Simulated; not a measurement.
# Si on Y(0001): change of the work function, part 2 of 5

How does Si on the hcp site change the work function of Y(0001) as the layer fills?

Plane-wave DFT, LDA, built-in PAW (the session's first sound run).

So far, work function, upper face (eV): step 2 (the clean slab) 3.53.

## Step 3: The covered slab, k-mesh 4×4×1, coverage 0.111 ML

System of this step: Si/Y(0001). The cell holds 37 atoms: 36 Y and 1 Si. Cell: a = 10.950 Å, b = 10.950 Å, c = 28.610 Å, α = 90.0°, β = 90.0°, γ = 60.0°. Vacuum lies along c.

The clean slab as it ended is repeated in the plane and the adsorbate is set on one face; the cell's size fixes the coverage, and the k-mesh shrinks with it to keep the sampling density about even. Adsorbate and upper layers relax, since the dipole depends on the height.

input.yaml

```yaml
crystal:
  lattice:
    - [10.95, 0.0, 0.0]
    - [5.475, 9.4829781714, 0.0]
    - [0.0, 0.0, 28.6103783324]
  atoms:
    - { symbol: "Y", position: [0.2222222222, 0.2222222222, 0.3145711635] }
    - { symbol: "Y", position: [0.0, 0.0, 0.4147821767] }
    - { symbol: "Y", position: [0.2222222222, 0.2222222222, 0.5107625594] }
    - { symbol: "Y", position: [0.0, 0.0, 0.603101936] }
    - { symbol: "Y", position: [0.2222222222, 0.5555555556, 0.3145711635] }
    - { symbol: "Y", position: [0.0, 0.3333333333, 0.4147821767] }
    - { symbol: "Y", position: [0.2222222222, 0.5555555556, 0.5107625594] }
    - { symbol: "Y", position: [0.0, 0.3333333333, 0.603101936] }
    - { symbol: "Y", position: [0.2222222222, 0.8888888889, 0.3145711635] }
    - { symbol: "Y", position: [0.0, 0.6666666667, 0.4147821767] }
    - { symbol: "Y", position: [0.2222222222, 0.8888888889, 0.5107625594] }
    - { symbol: "Y", position: [0.0, 0.6666666667, 0.603101936] }
    - { symbol: "Y", position: [0.5555555556, 0.2222222222, 0.3145711635] }
    - { symbol: "Y", position: [0.3333333333, 0.0, 0.4147821767] }
    - { symbol: "Y", position: [0.5555555556, 0.2222222222, 0.5107625594] }
    - { symbol: "Y", position: [0.3333333333, 0.0, 0.603101936] }
    - { symbol: "Y", position: [0.5555555556, 0.5555555556, 0.3145711635] }
    - { symbol: "Y", position: [0.3333333333, 0.3333333333, 0.4147821767] }
    - { symbol: "Y", position: [0.5555555556, 0.5555555556, 0.5107625594] }
    - { symbol: "Y", position: [0.3333333333, 0.3333333333, 0.603101936] }
    - { symbol: "Y", position: [0.5555555556, 0.8888888889, 0.3145711635] }
    - { symbol: "Y", position: [0.3333333333, 0.6666666667, 0.4147821767] }
    - { symbol: "Y", position: [0.5555555556, 0.8888888889, 0.5107625594] }
    - { symbol: "Y", position: [0.3333333333, 0.6666666667, 0.603101936] }
    - { symbol: "Y", position: [0.8888888889, 0.2222222222, 0.3145711635] }
    - { symbol: "Y", position: [0.6666666667, 0.0, 0.4147821767] }
    - { symbol: "Y", position: [0.8888888889, 0.2222222222, 0.5107625594] }
    - { symbol: "Y", position: [0.6666666667, 0.0, 0.603101936] }
    - { symbol: "Y", position: [0.8888888889, 0.5555555556, 0.3145711635] }
    - { symbol: "Y", position: [0.6666666667, 0.3333333333, 0.4147821767] }
    - { symbol: "Y", position: [0.8888888889, 0.5555555556, 0.5107625594] }
    - { symbol: "Y", position: [0.6666666667, 0.3333333333, 0.603101936] }
    - { symbol: "Y", position: [0.8888888889, 0.8888888889, 0.3145711635] }
    - { symbol: "Y", position: [0.6666666667, 0.6666666667, 0.4147821767] }
    - { symbol: "Y", position: [0.8888888889, 0.8888888889, 0.5107625594] }
    - { symbol: "Y", position: [0.6666666667, 0.6666666667, 0.603101936] }
    - { symbol: Si, position: [0.2222222222, 0.2222222222, 0.6854288365] }
kpoints:
  mp_grid: { grid: [4, 4, 1] }
hamiltonian:
  xc: lda
scf:
  occupations: { method: fermi_dirac, width: 0.1 }
  convergence: { dr2_threshold: 1.0e-08 }
efield:
  axis: 3
  dipole_correction: true
  ramp_position: 0.97
  ramp_width: 0.06
relax:
  f_tol: 0.02
  max_steps: 60
  constraints:
    - { sites: [0, 1, 4, 5, 8, 9, 12, 13, 16, 17, 20, 21, 24, 25, 28, 29, 32, 33] }
output:
  bader: true
  write_potential: true
  write_density: true
  volumetric_format: npy
```

The run is started by

```bash
dft run input.yaml --threads 4 --pin off --max-ram 12288MiB --backend cpu --events-out ev --progress --plain --runs-dir out
```

Numbers of over 12 decimals in the logs are rounded to 6 here.

Output:

```text
[...]
Crystal: 37 atoms, lattice volume = 2970.862 Å³
Basis set: ecut = 420 eV, 58103 PW (Γ)
Bands: 240, of which v1, the nominal top of the filled ones, is band 200 counted from 1 (199 counted from 0)
Symmetry: 6 space group operations
[...]
k-points: 4 of 16 (time reversal used)
[...]
SCF iter   1: F=—  HF=-135433.725917 eV  |F-HF|=—  |Δ(HF+E_count)|=         —  Δρ=4.72e-3  dr2=1.28e1  ethr=1.77e-3  p=-0.236 e·Å  D=-1.44e-2 V/Å  ΔV_dip=0.41 eV  dr2_dipole=3.76e0  V_vac-E_F(+/−)=3.70/3.29 eV  ⟨swp⟩=12.2  Hψ=4763  notcnv=0
[...]
SCF iter  11: F=-135433.456868 eV  HF=-135433.456868 eV  |F-HF|=4.63e-9  |Δ(HF+E_count)|=   3.67e-7  Δρ=2.01e-7  dr2=5.28e-9  ethr=2.50e-12  p=-0.356 e·Å  D=-2.17e-2 V/Å  ΔV_dip=0.62 eV  dr2_dipole=6.87e-10  V_vac-E_F(+/−)=4.16/3.54 eV  ⟨swp⟩=37.0  Hψ=11720  notcnv=0
SCF 1 converged in 11 iterations: F = -135433.456868 eV  dr2 = 5.28e-9
[...]
relax step   1: F+E_penalty+E_count = -135433.45686797 eV  Δ(F+E_penalty+E_count) = +0.000e0 eV  max|allowed force component| = 2.091e0 eV/Å  Δτ_max = 0.0000 Å  (11 SCF iters, accepted)
[...]
SCF iter  10: F=-135433.969243 eV  HF=-135433.969243 eV  |F-HF|=5.82e-10  |Δ(HF+E_count)|=   3.14e-8  Δρ=1.40e-7  dr2=1.89e-9  ethr=2.50e-12  p=-0.339 e·Å  D=-2.07e-2 V/Å  ΔV_dip=0.59 eV  dr2_dipole=6.31e-11  V_vac-E_F(+/−)=4.13/3.54 eV  ⟨swp⟩=24.2  Hψ=10704  notcnv=0
SCF 2 converged in 10 iterations: F = -135433.969243 eV  dr2 = 1.89e-9
relax step   2: F+E_penalty+E_count = -135433.96924336 eV  Δ(F+E_penalty+E_count) = -5.124e-1 eV  max|allowed force component| = 1.594e0 eV/Å  Δτ_max = 0.1903 Å  (10 SCF iters, accepted)
SCF iter   1: F=—  HF=-135434.312400 eV  |F-HF|=—  |Δ(HF+E_count)|=         —  Δρ=1.64e-3  dr2=7.70e-1  ethr=2.00e-3  p=-0.339 e·Å  D=-2.07e-2 V/Å  ΔV_dip=0.59 eV  dr2_dipole=8.22e-2  V_vac-E_F(+/−)=4.13/3.54 eV  ⟨swp⟩=12.5  Hψ=1837  notcnv=0
[...]
SCF iter  10: F=-135434.233501 eV  HF=-135434.233501 eV  |F-HF|=3.49e-10  |Δ(HF+E_count)|=  1.46e-10  Δρ=1.30e-7  dr2=1.45e-9  ethr=2.50e-12  p=-0.309 e·Å  D=-1.88e-2 V/Å  ΔV_dip=0.54 eV  dr2_dipole=2.36e-11  V_vac-E_F(+/−)=4.08/3.54 eV  ⟨swp⟩=11.5  Hψ=6155  notcnv=0
SCF 3 converged in 10 iterations: F = -135434.233501 eV  dr2 = 1.45e-9
relax step   3: F+E_penalty+E_count = -135434.23350063 eV  Δ(F+E_penalty+E_count) = -2.643e-1 eV  max|allowed force component| = 5.830e-1 eV/Å  Δτ_max = 0.1914 Å  (10 SCF iters, accepted)
[... from here on, the SCF cycles and remarks between the steps are left out ...]
relax step   4: F+E_penalty+E_count = -135434.31181964 eV  Δ(F+E_penalty+E_count) = -7.832e-2 eV  max|allowed force component| = 9.812e-2 eV/Å  Δτ_max = 0.1946 Å  (9 SCF iters, accepted)
relax step   5: F+E_penalty+E_count = -135434.33359687 eV  Δ(F+E_penalty+E_count) = -2.178e-2 eV  max|allowed force component| = 8.661e-2 eV/Å  Δτ_max = 0.1182 Å  (9 SCF iters, accepted)
relax step   6: F+E_penalty+E_count = -135434.33417877 eV  Δ(F+E_penalty+E_count) = -5.819e-4 eV  max|allowed force component| = 1.230e-1 eV/Å  Δτ_max = 0.0873 Å  (10 SCF iters, accepted)
relax step   7: F+E_penalty+E_count = -135434.34815961 eV  Δ(F+E_penalty+E_count) = -1.398e-2 eV  max|allowed force component| = 3.071e-2 eV/Å  Δτ_max = 0.0603 Å  (9 SCF iters, accepted)
relax step   8: F+E_penalty+E_count = -135434.35143634 eV  Δ(F+E_penalty+E_count) = -3.277e-3 eV  max|allowed force component| = 3.762e-2 eV/Å  Δτ_max = 0.0467 Å  (8 SCF iters, accepted)
relax step   9: F+E_penalty+E_count = -135434.35719322 eV  Δ(F+E_penalty+E_count) = -5.757e-3 eV  max|allowed force component| = 4.905e-2 eV/Å  Δτ_max = 0.1245 Å  (9 SCF iters, accepted)
relax step  10: F+E_penalty+E_count = -135434.35986195 eV  Δ(F+E_penalty+E_count) = -2.669e-3 eV  max|allowed force component| = 4.892e-2 eV/Å  Δτ_max = 0.1949 Å  (10 SCF iters, accepted)
relax step  11: F+E_penalty+E_count = -135434.36161228 eV  Δ(F+E_penalty+E_count) = -1.750e-3 eV  max|allowed force component| = 2.418e-2 eV/Å  Δτ_max = 0.0748 Å  (9 SCF iters, accepted)
SCF iter   1: F=—  HF=-135434.362302 eV  |F-HF|=—  |Δ(HF+E_count)|=         —  Δρ=3.24e-4  dr2=2.50e-2  ethr=5.42e-5  p=-0.185 e·Å  D=-1.13e-2 V/Å  ΔV_dip=0.32 eV  dr2_dipole=1.08e-3  V_vac-E_F(+/−)=3.86/3.54 eV  ⟨swp⟩=13.0  Hψ=1724  notcnv=0
[...]
SCF iter   8: F=-135434.362279 eV  HF=-135434.362279 eV  |F-HF|=1.22e-9  |Δ(HF+E_count)|=   6.14e-9  Δρ=2.37e-7  dr2=4.05e-9  ethr=2.50e-12  p=-0.183 e·Å  D=-1.11e-2 V/Å  ΔV_dip=0.32 eV  dr2_dipole=1.30e-12  V_vac-E_F(+/−)=3.85/3.54 eV  ⟨swp⟩=17.2  Hψ=10013  notcnv=0
SCF 12 converged in 8 iterations: F = -135434.362279 eV  dr2 = 4.05e-9
relax step  12: F+E_penalty+E_count = -135434.36227911 eV  Δ(F+E_penalty+E_count) = -6.668e-4 eV  max|allowed force component| = 8.371e-3 eV/Å  Δτ_max = 0.0173 Å  (8 SCF iters, accepted)
NSCF: frozen V_eff on 4 k-points
[...]
SCF converged after 8 iterations
Free energy (F): -135434.362279 eV
[...]
Internal energy: -135431.831610 eV  (E = F + TS)
E sigma→0 (E₀):  -135433.096945 eV
Entropy (-TS):   -2.530669 eV (-68.396 meV/atom)
Fermi energy:    1.543036 eV
Dipole field:    D = -0.011140 V/Å  (p = -0.182892 e·Å, saw-weighted, corrected)
Work function:   Φ+ = 3.8543 eV   Φ− = 3.5356 eV
[...]
--- Forces (eV/Å), atoms counted from 1 ---
  atom   1  Y      0.00000000    -0.00000000     0.47498457
  atom   2  Y     -0.05988998    -0.03457749    -0.46161412
  atom   3  Y     -0.00000000    -0.00000000    -0.00136877
  atom   4  Y      0.00288629     0.00166640     0.00252243
  atom   5  Y     -0.00021396     0.01237464     0.43843474
  atom   6  Y      0.05887198    -0.03398975    -0.40095053
  atom   7  Y     -0.00203228    -0.00153819     0.00355014
  atom   8  Y      0.00089756    -0.00051820    -0.00837096
  atom   9  Y     -0.01082373    -0.00600202     0.43843474
  atom  10  Y     -0.00000000     0.06915499    -0.46161412
  atom  11  Y      0.00031597     0.00252910     0.00355014
  atom  12  Y     -0.00000000    -0.00333280     0.00252243
  atom  13  Y      0.01060977    -0.00637262     0.43843474
  atom  14  Y     -0.00000000     0.06797950    -0.40095053
  atom  15  Y     -0.00234825    -0.00099091     0.00355014
  atom  16  Y      0.00000000     0.00103641    -0.00837096
  atom  17  Y      0.00000000    -0.00000000     0.43011542
  atom  18  Y     -0.05887198    -0.03398975    -0.40095053
  atom  19  Y     -0.00000000    -0.00000000    -0.00113298
  atom  20  Y     -0.00089756    -0.00051820    -0.00837096
  atom  21  Y      0.01082373    -0.00600202     0.43843474
  atom  22  Y      0.02056730    -0.01187454    -0.45899448
  atom  23  Y     -0.00031597     0.00252910     0.00355014
  atom  24  Y     -0.00127389     0.00073548    -0.00087255
  atom  25  Y     -0.01060977    -0.00637262     0.43843474
  atom  26  Y      0.05988998    -0.03457749    -0.46161412
  atom  27  Y      0.00234825    -0.00099091     0.00355014
  atom  28  Y     -0.00288629     0.00166640     0.00252243
  atom  29  Y      0.00021396     0.01237464     0.43843474
  atom  30  Y     -0.00000000     0.02374908    -0.45899448
  atom  31  Y      0.00203228    -0.00153819     0.00355014
  atom  32  Y      0.00000000    -0.00147096    -0.00087255
  atom  33  Y      0.00000000    -0.00000000     0.43176821
  atom  34  Y     -0.02056730    -0.01187454    -0.45899448
  atom  35  Y     -0.00000000    -0.00000000     0.00208773
  atom  36  Y      0.00127389     0.00073548    -0.00087255
  atom  37  Si     0.00000000    -0.00000000    -0.00297310
  max |Σ_I F_I| component: 5.50e-4 eV/Å
--- Band table (eV) ---
  k-point 0: bands = [... 196 lower, 1.4362, 1.4586, 1.4657, 1.4781, 1.4781, 1.5434, 1.5434, 1.5676, ... 36 higher]
  k-point 1: bands = [... 196 lower, 1.4579, 1.4620, 1.4928, 1.5056, 1.5397, 1.5821, 1.6076, 1.6085, ... 36 higher]
  k-point 2: bands = [... 196 lower, 1.4725, 1.4838, 1.5311, 1.5393, 1.5712, 1.5881, 1.6228, 1.6237, ... 36 higher]
  k-point 3: bands = [... 196 lower, 1.4767, 1.4988, 1.5124, 1.5185, 1.5306, 1.5478, 1.5890, 1.6175, ... 36 higher]
--- Relaxed structure (12 steps of the walk, 12 accepted, 0 SCFs on fresh bases) ---
  F+E_penalty+E_count = -135434.36227911 eV   max|allowed force component| = 8.371e-3 eV/Å
  atoms:
    - { symbol: Y, position: [0.222222, 0.222222, 0.3145711635] }
    - { symbol: Y, position: [-1.1111125783211261e-11, -1.111112578321126e-11, 0.414782] }
    - { symbol: Y, position: [0.222222, 0.222222, 0.515706] }
    - { symbol: Y, position: [0.00829774, 0.00829774, 0.605484] }
    - { symbol: Y, position: [0.222222, 0.555556, 0.3145711635] }
    - { symbol: Y, position: [2.2222224060897133e-11, 0.333333, 0.414782] }
    - { symbol: Y, position: [0.219094, 0.558840, 0.509228] }
    - { symbol: Y, position: [-0.025436, 0.346051, 0.600806] }
    - { symbol: Y, position: [0.222222, 0.888889, 0.3145711635] }
    - { symbol: Y, position: [-1.1111112030448567e-11, 0.666667, 0.414782] }
    - { symbol: Y, position: [0.219094, 0.888733, 0.509228] }
    - { symbol: Y, position: [0.00829774, 0.650071, 0.605484] }
    - { symbol: Y, position: [0.555556, 0.222222, 0.3145711635] }
    - { symbol: Y, position: [0.333333, 2.2222210308134437e-11, 0.414782] }
    - { symbol: Y, position: [0.558840, 0.219094, 0.509228] }
    - { symbol: Y, position: [0.346051, -0.025436, 0.600806] }
    - { symbol: Y, position: [0.555556, 0.555556, 0.3145711635] }
    - { symbol: Y, position: [0.333333, 0.333333, 0.414782] }
    - { symbol: Y, position: [0.555556, 0.555556, 0.512070] }
    - { symbol: Y, position: [0.346051, 0.346051, 0.600806] }
    - { symbol: Y, position: [0.555556, 0.888889, 0.3145711635] }
    - { symbol: Y, position: [0.333333, 0.666667, 0.414782] }
    - { symbol: Y, position: [0.558840, 0.888733, 0.509228] }
    - { symbol: Y, position: [0.326745, 0.669961, 0.602927] }
    - { symbol: Y, position: [0.888889, 0.222222, 0.3145711635] }
    - { symbol: Y, position: [0.666667, -1.111112578321126e-11, 0.414782] }
    - { symbol: Y, position: [0.888733, 0.219094, 0.509228] }
    - { symbol: Y, position: [0.650071, 0.00829774, 0.605484] }
    - { symbol: Y, position: [0.888889, 0.555556, 0.3145711635] }
    - { symbol: Y, position: [0.666667, 0.333333, 0.414782] }
    - { symbol: Y, position: [0.888733, 0.558840, 0.509228] }
    - { symbol: Y, position: [0.669961, 0.326745, 0.602927] }
    - { symbol: Y, position: [0.888889, 0.888889, 0.3145711635] }
    - { symbol: Y, position: [0.666667, 0.666667, 0.414782] }
    - { symbol: Y, position: [0.888889, 0.888889, 0.514265] }
    - { symbol: Y, position: [0.669961, 0.669961, 0.602927] }
    - { symbol: Si, position: [0.222222, 0.222222, 0.647222] }
--- Bader charges: 37 sites ---
  site symbol  charge [e]  shift [e] shared [e]
     0      Y     -0.0451     0.0000    -0.0568
     1      Y      0.0073     0.0000     0.0027
     2      Y      0.3548     0.0000     0.3508
     3      Y      0.0114     0.0000     0.0114
     4      Y     -0.0541     0.0000    -0.0541
     5      Y      0.1195     0.0000     0.1145
     6      Y      0.0562     0.0000     0.0562
     7      Y      0.2565     0.0001     0.2565
     8      Y     -0.0542     0.0000    -0.0542
     9      Y      0.0073     0.0000     0.0027
    10      Y      0.0562     0.0000     0.0562
    11      Y      0.0114     0.0000     0.0114
    12      Y     -0.0541     0.0000    -0.0541
    13      Y      0.1194     0.0000     0.1145
    14      Y      0.0563     0.0000     0.0563
    15      Y      0.2565     0.0001     0.2565
    16      Y     -0.0516     0.0000    -0.0591
    17      Y      0.1194     0.0000     0.1145
    18      Y      0.2171     0.0000     0.2155
    19      Y      0.2565     0.0001     0.2565
    20      Y     -0.0541     0.0000    -0.0541
    21      Y      0.0922     0.0000     0.0870
    22      Y      0.0563     0.0000     0.0563
    23      Y     -0.1516     0.0000    -0.1516
    24      Y     -0.0541     0.0000    -0.0541
    25      Y      0.0073     0.0000     0.0027
    26      Y      0.0563     0.0000     0.0563
    27      Y      0.0114     0.0000     0.0114
    28      Y     -0.0541     0.0000    -0.0541
    29      Y      0.0922     0.0000     0.0870
    30      Y      0.0562     0.0000     0.0562
    31      Y     -0.1516     0.0000    -0.1516
    32      Y     -0.0521     0.0000    -0.0603
    33      Y      0.0922     0.0000     0.0870
    34      Y      0.1717     0.0000     0.1686
    35      Y     -0.1516     0.0000    -0.1516
    36     Si     -1.5331     0.0002    -1.5331
  maxima off the nuclei: 3, with 0.0803 electrons
  on the straight line to a nucleus their density falls by 5.1e-5 to 1.0e-4 of itself; PAW files or a low cutoff
  can make one that falls by little (a run on other files and one at a higher cutoff tell): if they did, read the shared
  charge, to which what the maxima have on the atom's side is counted
  estimated error of the sums over rays = 6.9e-4 e
```

Wall time 36 min (4 threads of Intel Xeon Platinum 8259CL at 2.50GHz (Skylake/Cascade Lake), shared host); peak memory 11 GiB.

Relaxation path:

```tsv
step	energy less that of the first step (eV)	largest force component (eV/Å)
1	0.0000	2.0913
2	-0.5124	1.5940
3	-0.7766	0.5830
4	-0.8550	0.0981
5	-0.8767	0.0866
6	-0.8773	0.1230
7	-0.8913	0.0307
8	-0.8946	0.0376
9	-0.9003	0.0491
10	-0.9030	0.0489
11	-0.9047	0.0242
12	-0.9054	0.0084
```

Forces are held to the 6 operations that the run works with; a distortion that breaks them can't arise in this run.

The atoms that moved most (Å):

```tsv
atom	dx	dy	dz	length
Si37	0.000	0.000	-1.093	1.093
Y20	0.209	0.121	-0.066	0.250
Y16	0.000	-0.241	-0.066	0.250
Y8	-0.209	0.121	-0.066	0.250
Y4	0.136	0.079	0.068	0.171
Y28	-0.136	0.079	0.068	0.171
Y12	0.000	-0.157	0.068	0.171
Y3	0.000	0.000	0.141	0.141
```

The relaxed structure:

```cif
data_structure
_symmetry_space_group_name_H-M 'P 1'
_symmetry_Int_Tables_number 1
_cell_length_a 10.9500
_cell_length_b 10.9500
_cell_length_c 28.6104
_cell_angle_alpha 90.000
_cell_angle_beta 90.000
_cell_angle_gamma 60.000
_cell_volume 2970.86
loop_
_atom_site_label
_atom_site_type_symbol
_atom_site_fract_x
_atom_site_fract_y
_atom_site_fract_z
_atom_site_occupancy
Y1 Y 0.22222 0.22222 0.31457 1
Y2 Y 0.00000 0.00000 0.41478 1
Y3 Y 0.22222 0.22222 0.51571 1
Y4 Y 0.00830 0.00830 0.60548 1
Y5 Y 0.22222 0.55556 0.31457 1
Y6 Y 0.00000 0.33333 0.41478 1
Y7 Y 0.21909 0.55884 0.50923 1
Y8 Y 0.97456 0.34605 0.60081 1
Y9 Y 0.22222 0.88889 0.31457 1
Y10 Y 0.00000 0.66667 0.41478 1
Y11 Y 0.21909 0.88873 0.50923 1
Y12 Y 0.00830 0.65007 0.60548 1
Y13 Y 0.55556 0.22222 0.31457 1
Y14 Y 0.33333 0.00000 0.41478 1
Y15 Y 0.55884 0.21909 0.50923 1
Y16 Y 0.34605 0.97456 0.60081 1
Y17 Y 0.55556 0.55556 0.31457 1
Y18 Y 0.33333 0.33333 0.41478 1
Y19 Y 0.55556 0.55556 0.51207 1
Y20 Y 0.34605 0.34605 0.60081 1
Y21 Y 0.55556 0.88889 0.31457 1
Y22 Y 0.33333 0.66667 0.41478 1
Y23 Y 0.55884 0.88873 0.50923 1
Y24 Y 0.32675 0.66996 0.60293 1
Y25 Y 0.88889 0.22222 0.31457 1
Y26 Y 0.66667 0.00000 0.41478 1
Y27 Y 0.88873 0.21909 0.50923 1
Y28 Y 0.65007 0.00830 0.60548 1
Y29 Y 0.88889 0.55556 0.31457 1
Y30 Y 0.66667 0.33333 0.41478 1
Y31 Y 0.88873 0.55884 0.50923 1
Y32 Y 0.66996 0.32675 0.60293 1
Y33 Y 0.88889 0.88889 0.31457 1
Y34 Y 0.66667 0.66667 0.41478 1
Y35 Y 0.88889 0.88889 0.51426 1
Y36 Y 0.66996 0.66996 0.60293 1
Si37 Si 0.22222 0.22222 0.64722 1
```

This step gave:

| Quantity | Value |
| --- | --- |
| energy at zero smearing | -135433.0969 eV |
| work function, upper face | 3.854 eV |
| work function, lower face | 3.536 eV |
| dipole along the normal | -0.1829 e·Å |
| step between the vacuum levels | 0.3187 eV |

Running mean over 2.867 Å of the planar mean; the ramp of the sawtooth is left out. Table of electron's electrostatic potential energy less the Fermi level by z:

z (Å), electron's electrostatic potential energy less the Fermi level (eV) and a bar from the least value:
```
        4       3.53 #############################
        5       3.49 #############################
        6       3.20 ############################
        7       1.35 #######################
        8      -3.89 #######
        9      -5.64 ##
       10      -5.38 ###
       11      -5.23 ###
       12      -5.35 ###
       13      -5.89 #
       14      -5.49 ###
       15      -5.50 ###
       16      -6.40 
       17      -5.87 ##
       18      -5.06 ####
       19      -0.11 ##################
       20       3.01 ############################
       21       3.75 ##############################
       22       3.84 ##############################
       23       3.85 ##############################
       24       3.85 ##############################
       25       3.85 ##############################
```

The relaxation took 12 steps and lowered the energy by 0.91 eV; the largest force on the free atoms ends at 0.0084 eV/Å.

The covered face has 3.85 eV, +0.33 eV against the clean one; the bare back face has moved by +0.00 eV, a measure of how thin the slab is.

[end of part 2 of 5]

[Logs are printed without paths, hosts, clocks, repeated set-up lines and the standing remarks that a program may print on its own settings, such as how far it seeks lower states.]

[Hosts, paths, dates, database ids (printed as entryN), source tags and the programs' standing remarks are cut or masked in the printed files.]

[Maps of the electrostatic potential energy from the program leave out the sawtooth potential of an applied field or a dipole correction, so their vacuum need not be flat; planar profiles and work functions include it.]
